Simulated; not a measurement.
Computed results, one entry a study.

**1T-GeS2 bilayer (AA) in a perpendicular field**

The cell holds 6 atoms: 4 S and 2 Ge. Its edges and angles: a = 3.374 Å, b = 3.374 Å, c = 26.299 Å, α = 90.0°, β = 90.0°, γ = 120.0°. Regions: layer 1: 1T-GeS2, 3 atoms (2 S and 1 Ge); layer 2: 1T-GeS2, 3 atoms (2 S and 1 Ge). Vacuum lies along c.

| Quantity | Value |
| --- | --- |
| method | plane-wave DFT, PBEsol-D3(BJ), built-in PAW (and 3 further levels or steps) |
| program | unnamed code |
| settings of one run | cutoff 420 eV, 18×18×1 k-mesh, smearing width 0.02585 eV, 2 layers, stack 1T-GeS2 bilayer (AA) |
| cost | 13 runs, 5.8 min in all on 4 threads of Arm Neoverse V2, shared host (the runs of this entry) |
| notes | The program’s warnings: xc potential rough in thin density. Semilocal functionals give gaps that are too small, and excitons are not included. The field series itself is without spin-orbit coupling. |
| gap without field | 0.576 eV |
| ionisation energy, upper face | 6.27 eV |
| electron affinity, upper face | 5.70 eV |
| equivalent conductor thickness, atoms held | 9.72 Å |
| equivalent conductor thickness, atoms relaxed | 9.83 Å |

The induced dipole equals that of a perfect conductor 9.72 Å thick, while the outer atoms lie 8.30 Å apart; an out-of-plane ε follows only once a thickness t is chosen, by 1 − 1/ε = 9.72 Å / t. The gap goes from 0.58 eV to 0.53 eV at -0.25 V/Å.

[Hosts, paths, dates, database ids (printed as entryN), source tags and the programs' standing remarks are cut or masked in the printed files.]

[Maps of the electrostatic potential energy from the program leave out the sawtooth potential of an applied field or a dipole correction, so their vacuum need not be flat; planar profiles and work functions include it.]
